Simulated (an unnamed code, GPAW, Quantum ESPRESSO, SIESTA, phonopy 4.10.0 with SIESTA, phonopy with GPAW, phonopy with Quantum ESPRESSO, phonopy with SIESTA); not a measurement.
# LiCaCl3 (Pm-3m): frozen phonons in the unit cell, part 2 of 2

Aim: the zone-centre modes of LiCaCl3 (Pm-3m) from the forces on displaced atoms, in more than one program.

Quantum ESPRESSO 7.5; DFT LDA, plane waves, GBRV ultrasoft pseudopotentials (first level; the others are named where they enter).

So far, highest optical zone-centre mode (no LO-TO term) (cm⁻¹): step 5 (force constants by phonopy, Quantum ESPRESSO LDA (own cell)) 328; step 8 (from forces to phonons, GPAW LDA (own cell)) 328; step 11 (force constants by phonopy, SIESTA LDA SZP) 436.

The structure was built from a prototype and need not be the compound's stable phase.

## (13) Forces on displaced atoms, SIESTA LDA DZP

Strictly confined atomic orbitals (DZP) keep the basis small; forces then carry an error of the basis and a ripple from the real-space grid.

This step: DFT LDA, numerical atomic orbitals (DZP), PseudoDojo norm-conserving pseudopotentials converted to PSML (SIESTA 5.4.2).

Input file forces.py:

```python
import os
import numpy as np
from ase.io import read, write
from ase.units import Rydberg
from ase.calculators.siesta import Siesta
from ase.calculators.siesta.parameters import Species
from glob import glob

def calculator(label):
    return Siesta(label='siesta', directory=label, command='mpirun -n 4 siesta < PREFIX.fdf > PREFIX.out', xc='PW92', basis_set='DZP',
                  energy_shift=0.005 * Rydberg, mesh_cutoff=800 * Rydberg, spin='non-polarized', pseudo_path=os.path.abspath('pseudo'), symlink_pseudos=True,
                  species=[Species(symbol=e, basis_set='DZP', pseudopotential=e + '.psml') for e in ['Li', 'Ca', 'Cl']],
                  fdf_arguments={'kgrid.MonkhorstPack': ['4 0 0 0.0', '0 4 0 0.0', '0 0 4 0.0'], 'SCF.DM.Tolerance': 1e-6, 'MaxSCFIterations': 200, 'SCF.MustConverge': True,
                                 'ElectronicTemperature': '0.01 eV', 'SCF.Mixer.Weight': 0.2, 'SCF.Mixer.History': 8, 'Diag.ParallelOverK': True, 'PAO.Polarization.NonPerturbative': True,
                                 'Grid.CellSampling': ['0.5 0.5 0.0', '0.5 0.0 0.5', '0.0 0.5 0.5']})

forces = []
for name in sorted(glob('POSCAR-*')):
    atoms = read(name, format='vasp')
    atoms.calc = calculator(name.replace('POSCAR', 'disp'))
    forces.append(atoms.get_forces())
    print(name, 'energy', round(atoms.get_potential_energy(), 6), 'eV  largest force', round(float(abs(forces[-1]).max()), 5), 'eV/A', flush=True)
np.save('forces.npy', np.array(forces))
```

Input file POSCAR:

```
Li Ca Cl
 1.0000000000000000
     5.1833293999999981    0.0000000000000000    0.0000000000000000
     0.0000000000000000    5.1833293999999981    0.0000000000000000
     0.0000000000000000    0.0000000000000000    5.1833293999999981
 Li  Ca  Cl 
   1   1   3
Direct
  0.0000000000000000  0.0000000000000000  0.0000000000000000
  0.5000000000000000  0.5000000000000000  0.5000000000000000
  0.5000000000000000  0.5000000000000000  0.0000000000000000
  0.5000000000000000  0.0000000000000000  0.5000000000000000
  0.0000000000000000  0.5000000000000000  0.5000000000000000
```

Input file displace.py:

```python
import phonopy
from phonopy.interface.calculator import read_crystal_structure, write_supercells_with_displacements

cell, info = read_crystal_structure('POSCAR', interface_mode='vasp')
ph = phonopy.Phonopy(cell, supercell_matrix=[1, 1, 1], primitive_matrix='P')
ph.generate_displacements(distance=0.01)
write_supercells_with_displacements('vasp', ph.supercell, ph.supercells_with_displacements)
ph.save('phonopy_disp.yaml')
print(len(ph.supercells_with_displacements), 'displaced supercells of', len(ph.supercell), 'atoms')
```

Launch:

```sh
python displace.py
python forces.py
```

Worked out from the results:

| Property | Result |
| --- | --- |
| net force left over, by displaced cell | 0, 3.70e-4, 2.10e-4 eV/Å |

The largest force components lie between 0.0070 and 0.13 eV/Å.

## (14) Force constants by phonopy, SIESTA LDA DZP

Input file phonons.py:

```python
import numpy as np
import phonopy

ph = phonopy.load('phonopy_disp.yaml', produce_fc=False, is_nac=False)
f = np.load('forces.npy')
ph.forces = f - f.mean(axis=1, keepdims=True)
ph.produce_force_constants()
ph.symmetrize_force_constants()
ph.run_qpoints([[0, 0, 0]])
print('THz', np.round(ph.qpoints.frequencies[0], 3))
ph.set_irreps([0, 0, 0], degeneracy_tolerance=0.05)
ph.show_irreps()
```

Launch:

```sh
python phonons.py
```

Worked out from the results:

```yaml
highest_optical_zone_centre_mode_no_lo_to_term: 437.6 cm⁻¹
lowest_optical_zone_centre_mode: -183.5 cm⁻¹
```

No LO-TO term; unit eigenvectors of the mass-weighted matrix. The modes at Γ (shares of kinetic energy by element, %) (negative means imaginary):

```tsv
mode	frequency (cm⁻¹)	symmetry	Li %	Ca %	Cl %
1	-183.5	T1u	83	1	16
2	-183.5	T1u	83	1	16
3	-183.5	T1u	83	1	16
4	-77.0	T2u	0	0	100
5	-77.0	T2u	0	0	100
6	-77.0	T2u	0	0	100
7	0.0	T1u	5	26	69
8	0.0	T1u	5	26	69
9	0.0	T1u	5	26	69
10	70.7	T1u	13	31	56
11	70.7	T1u	13	31	56
12	70.7	T1u	13	31	56
13	437.6	T1u	0	42	58
14	437.6	T1u	0	42	58
15	437.6	T1u	0	42	58
```

Displacements in mode 3 (-183.5 cm⁻¹), the largest set to 1:
```
Li1 -0.01 -0.08  1.00
Ca2  0.00  0.00  0.04
Cl3  0.00  0.01  0.03
Cl4  0.00  0.00 -0.14
Cl5  0.00  0.01 -0.14
```

Displacements in mode 4 (-77.0 cm⁻¹), the largest set to 1:
```
Li1  0.00  0.00  0.00
Ca2  0.00  0.00  0.00
Cl3  0.73 -0.25  0.00
Cl4 -0.73  0.00  1.00
Cl5  0.00  0.25 -1.00
```

The highest optical mode goes from 328 cm⁻¹ in the first level to 438 cm⁻¹ in the same cell.

## (15) Side by side: Quantum ESPRESSO LDA GBRV ultrasoft 45 (own cell) and SIESTA LDA DZP

The SIESTA run has an energy shift of 0.005 Ry.

Numbers from this step:

| Quantity | Value |
| --- | --- |
| root-mean-square difference | 58.84 cm⁻¹ |
| largest difference | 110.1 cm⁻¹ |

Optical modes, paired by symmetry label. Frequencies side by side, by row:

```tsv
q (reciprocal lattice)	mode	Quantum ESPRESSO LDA GBRV ultrasoft 45 (own cell) (cm⁻¹)	SIESTA LDA DZP (cm⁻¹)
0 0 0	1	-184.5	-183.5
0 0 0	2	-184.5	-183.5
0 0 0	3	-184.5	-183.5
0 0 0	4	-48.66	-76.95
0 0 0	5	-48.66	-76.95
0 0 0	6	-48.66	-76.95
0 0 0	10	101.2	70.67
0 0 0	11	101.2	70.67
0 0 0	12	101.2	70.67
0 0 0	13	327.6	437.6
0 0 0	14	327.6	437.6
0 0 0	15	327.6	437.6
```

The largest difference on the solved modes is 110.1 cm⁻¹, 34 % of the first level's highest frequency, on a mode that goes from 328 to 438 cm⁻¹.

## (16) All levels side by side

Results are set side by side.

Optical modes at the zone centre, no LO-TO term. Levels:

```tsv
level	volume (Å³/atom)	highest (cm⁻¹)	median (cm⁻¹)	lowest optical (cm⁻¹)	imaginary modes
Quantum ESPRESSO LDA GBRV ultrasoft 45 (own cell)	27.85	327.6	26.3	-184.5	6
GPAW LDA 650 (own cell)	28.01	328.1	26.2	-184	6
SIESTA LDA SZP	27.85	436.5	-22.5	-197.6	6
SIESTA LDA DZP	27.85	437.6	-3.1	-183.5	6
```

The highest mode spans 327.6 to 437.6 cm⁻¹ over the rows.

## (17) Results

| Quantity | Value |
| --- | --- |
| space group after relaxation | Pm-3m |
| highest and lowest optical mode, Quantum ESPRESSO LDA GBRV ultrasoft 45 (own cell) | 328 and -184 cm⁻¹ |
| highest and lowest optical mode, GPAW LDA 650 (own cell) | 328 and -184 cm⁻¹ |
| highest and lowest optical mode, SIESTA LDA SZP | 436 and -198 cm⁻¹ |
| highest and lowest optical mode, SIESTA LDA DZP | 438 and -184 cm⁻¹ |
| highest optical zone-centre mode (no LO-TO term) (first level) | 327.6 cm⁻¹ |

**Reading.** With Quantum ESPRESSO LDA the optical modes of LiCaCl3 at the zone centre run from 184i to 328 cm⁻¹, so the structure is a saddle point at this level. Without the LO-TO term the highest polar mode is the transverse one. In the first level's cell, SIESTA LDA DZP misses Quantum ESPRESSO LDA GBRV ultrasoft 45 by 18 %, and SIESTA LDA SZP, the farthest, misses it by 20 % of its highest frequency (root mean square). Each in its own relaxed cell, GPAW LDA 650 misses Quantum ESPRESSO LDA GBRV ultrasoft 45 by 0.11 % of its highest frequency (root mean square). Of the further levels SIESTA LDA SZP and SIESTA LDA DZP stand closest, 4.9 % apart by the same measure, nearer to each other than either is to the first. Imaginary modes count as negative numbers here; near zero a small change of the force constants moves a frequency far, so these shares overstate differences in soft modes and another measure could rank the levels otherwise. Where modes are paired by rank, a crossing of modes can hide larger changes than these shares show. Every level has imaginary modes at the zone centre, so this structure is a saddle point. No LO-TO term was added to the displaced-cell results, so polar modes near Γ lack their splitting. These are harmonic frequencies at zero temperature: anharmonic shifts and linewidths and thermal expansion are left out. The unnamed code's run uses PAW files made for PBE under another functional. The structure is a hypothetical one, built on a prototype.

[Host names and launcher messages were left out of these logs when they were recorded.]

[Logs are printed without paths, hosts, clocks, repeated set-up lines and the standing remarks that a program may print on its own settings, such as how far it seeks lower states.]

[Hosts, paths, dates, database ids (printed as entryN), source tags and the programs' standing remarks are cut or masked in the printed files.]
